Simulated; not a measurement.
# A CdS/ZnSe heterostructure: alignment and tunnelling, part 5 of 5

Aim: the band alignment of CdS/ZnSe and what a thin layer of the second crystal passes. The lead is CdS zinc blende(001) and the layer set into it ZnSe zinc blende(001), on a common net of side 4.059 Å (-3.4 % and +0.0 % against typed lattice constants near PBE's). Layer spacings come from each crystal relaxed along the normal on that net, and the joins take bond lengths estimated from both crystals. The first steps treat the bulk crystals alone.

PBE DFT, plane waves, PAW files (the session's first sound run).

So far. Step 14 (T(E) with relaxed joins, stack CdS 12 / ZnSe 12 …): At the listed wavevectors the lead's channels close after -0.80 eV and open again at +0.28 eV (grid energies). At +0.48 eV, 0.2 eV over the upper of these grid energies, the mean transmission is 0.31, and at -1.00 eV it is 1.7. In the worse lead the potential repeats within 2.5 meV, which the program lets pass. Step 15 (Band offsets on the relaxed joins): The valence offset is +0.33 eV.

## 17. A check of the settings

This step: PBE DFT, plane waves, PAW files; ballistic transmission by layer matching, the first crystal as both leads; changed: output.transmission.e_range = [0, 2], output.transmission.de = 0.05.

This run repeats an earlier one, its twin (the barrier run, CdS 12 / ZnSe 2), with two settings changed (output.transmission.e_range, output.transmission.de; files written aside). It is meant to test what the energy window and step decide. Where the input is shown as a difference, that is against the step before, not the twin.

Contents of input.yaml:

```yaml
crystal:
  lattice:
    - [4.059, 0.0, 0.0]
    - [0.0, 4.059, 0.0]
    - [2.0295, 2.0295, 21.3585372764]
  atoms:
    - { symbol: Cd, position: [0.0, 0.0, 0.0] }
    - { symbol: S, position: [0.4638300819, -0.0361699181, 0.0723398362] }
    - { symbol: Cd, position: [0.4276601638, 0.4276601638, 0.1446796725] }
    - { symbol: S, position: [-0.1085097543, 0.3914902457, 0.2170195087] }
    - { symbol: Cd, position: [-0.1446796725, -0.1446796725, 0.2893593449] }
    - { symbol: S, position: [0.3191504094, -0.1808495906, 0.3616991811] }
    - { symbol: Cd, position: [0.2829804913, 0.2829804913, 0.4340390174] }
    - { symbol: S, position: [-0.2531894268, 0.2468105732, 0.5063788536] }
    - { symbol: Cd, position: [-0.2893593449, -0.2893593449, 0.5787186898] }
    - { symbol: S, position: [0.174470737, -0.325529263, 0.6510585261] }
    - { symbol: Cd, position: [0.1383008189, 0.1383008189, 0.7233983623] }
    - { symbol: S, position: [-0.3978690993, 0.1021309007, 0.7957381985] }
    - { symbol: Zn, position: [-0.4247534316, -0.4247534316, 0.8495068632] }
    - { symbol: Se, position: [0.0417547316, -0.4582452684, 0.9164905369] }
kpoints:
  mp_grid: { grid: [6, 6, 1] }
scf:
  occupations: { method: fermi_dirac, width: 0.02585 }
  max_iter: 120
hamiltonian:
  xc: pbe
output:
  eigenvalues: true
  transmission: { leads: [[5, 7]], kpoints: [[0.0, 0.0]], e_range: [0, 2], de: 0.05 }
  write_potential: true
  write_density: true
  volumetric_format: npy
```

The run is started by

```bash
$ dft run input.yaml --threads 4 --pin off --max-ram 10240MiB --backend cpu --events-out ev --progress --plain --runs-dir out
```

Numbers of over 12 decimals in the logs are rounded to 6 here.

Log:

```text
[...]
Crystal: 14 atoms, lattice volume = 351.892 Å³
Basis set: ecut = 420 eV, 6883 PW (Γ)
Bands: 111, of which v1, the nominal top of the filled ones, is band 92 counted from 1 (91 counted from 0)
Symmetry: 1 space group operations
k-points: 20 of 36 (time reversal used)
[...]
SCF iter   1: F=—  HF=-63736.350548 eV  |F-HF|=—  |Δ(HF+E_count)|=         —  Δρ=6.52e-4  dr2=3.99e-3  ethr=1.77e-3  ⟨swp⟩=6.0  Hψ=7907  notcnv=0  defer=54
[...]
SCF iter   8: F=-63736.355313 eV  HF=-63736.355313 eV  |F-HF|=1.06e-8  |Δ(HF+E_count)|=   1.59e-7  Δρ=1.74e-6  dr2=1.69e-8  ethr=5.43e-11  ⟨swp⟩=9.1  Hψ=8147  notcnv=0
SCF 1 converged in 8 iterations: F = -63736.355313 eV  dr2 = 1.69e-8
[...]
transmission: 4 of 27 steps passed
transmission: 12 of 27 steps passed
transmission: 20 of 27 steps passed
transmission: 27 of 27 steps passed
SCF converged after 8 iterations
Free energy (F): -63736.355313 eV
[...]
Internal energy: -63736.355313 eV  (E = F + TS)
E sigma→0 (E₀):  -63736.355313 eV
Entropy (-TS):   -0.000000 eV (-0.000 meV/atom)
Fermi energy:    7.225982 eV
[...]
--- Band table (eV; the first three rows and the last of 20) ---
  k-point 0: bands = [... 88 lower, 6.3616, 6.3756, 6.6989, 6.8361, 7.5965, 8.8591, 8.9442, 10.1050, ... 15 higher]
  k-point 1: bands = [... 88 lower, 6.1693, 6.3093, 6.3667, 6.6393, 8.6026, 9.0568, 9.3150, 10.3462, ... 15 higher]
  k-point 2: bands = [... 88 lower, 6.0066, 6.0758, 6.2075, 6.4444, 9.3273, 9.4839, 9.7300, 9.9228, ... 15 higher]
  k-point 19: bands = [... 88 lower, 4.6233, 4.6669, 4.8141, 4.9346, 9.9039, 10.2090, 10.2590, 10.4462, ... 15 higher]
--- Transmission ---
  basis      : 145 plane waves across, 27 finite elements along
  points     : 1, as listed
[...]
channels       : 0.000000e0 a spin
[...]
slowest decay  : 0.0883 /Å at (0.0000, 0.0000)
  junction   : crystal 0 to crystal 0, 10.74 to 29.01 Å
    transmission   : 0.000000e0 a spin
[...]
```

Elapsed: 18 s, on 4 threads of Intel Xeon Platinum 8124M at 3.00GHz (Skylake/Cascade Lake), shared host; peak memory 1.5 GiB.

Numbers from this step:

| Property | Result |
| --- | --- |
| free energy | -63736.3553 eV |
| Fermi energy | 7.226 eV |
| potential step in the lower lead | 5.2 meV |

One spin. Transmission, mean over the listed wavevectors against energy, zero at the Fermi level:

energy (eV), transmission, mean over the listed wavevectors and a bar:
```
    0.000      0.000 
    0.100      0.000 
    0.200      0.000 
    0.300      0.000 
    0.400      0.864 ###########################
    0.500      0.932 #############################
    0.550      0.945 #############################
    0.650      0.960 ##############################
    0.750      0.967 ##############################
    0.850      0.971 ##############################
    0.950      0.973 ##############################
    1.050      0.974 ##############################
    1.150      0.975 ##############################
    1.250      0.975 ##############################
    1.350      0.975 ##############################
    1.450      0.975 ##############################
    1.500      0.975 ##############################
    1.600      0.974 ##############################
    1.700      0.974 ##############################
    1.800      0.974 ##############################
    1.900      0.974 ##############################
    2.000      0.974 ##############################
```

The mean transmission between +0.04 and +1.96 eV (each run's own grid, so a coarse step samples sharp features differently) is 0.807 against 0.809 in the twin: no change within 1 %.

## 18. Results

- valence-band offset (barrier less lead): 0.486 eV
- conduction-band offset (barrier less lead): 0.633 eV
- valence-band offset, relaxed joins: 0.330 eV
- conduction-band offset, relaxed joins: 0.477 eV

What this shows: On joins as laid the valence offset is +0.49 eV and the conduction offset +0.63 eV. The gaps are staggered (type II): the layer blocks electrons and collects holes. The offsets join the lowest edges, whatever their valley, so carriers of one wavevector can meet a higher barrier. On relaxed joins the offsets are +0.33 and +0.48 eV, of the same type. A semilocal functional narrows gaps, and that error enters the offsets. The transmission is the mean over the listed wavevectors alone, without spin-orbit coupling.

[Logs are printed without paths, hosts, clocks, repeated set-up lines and the standing remarks that a program may print on its own settings, such as how far it seeks lower states.]

[Hosts, paths, dates, database ids (printed as entryN), source tags and the programs' standing remarks are cut or masked in the printed files.]
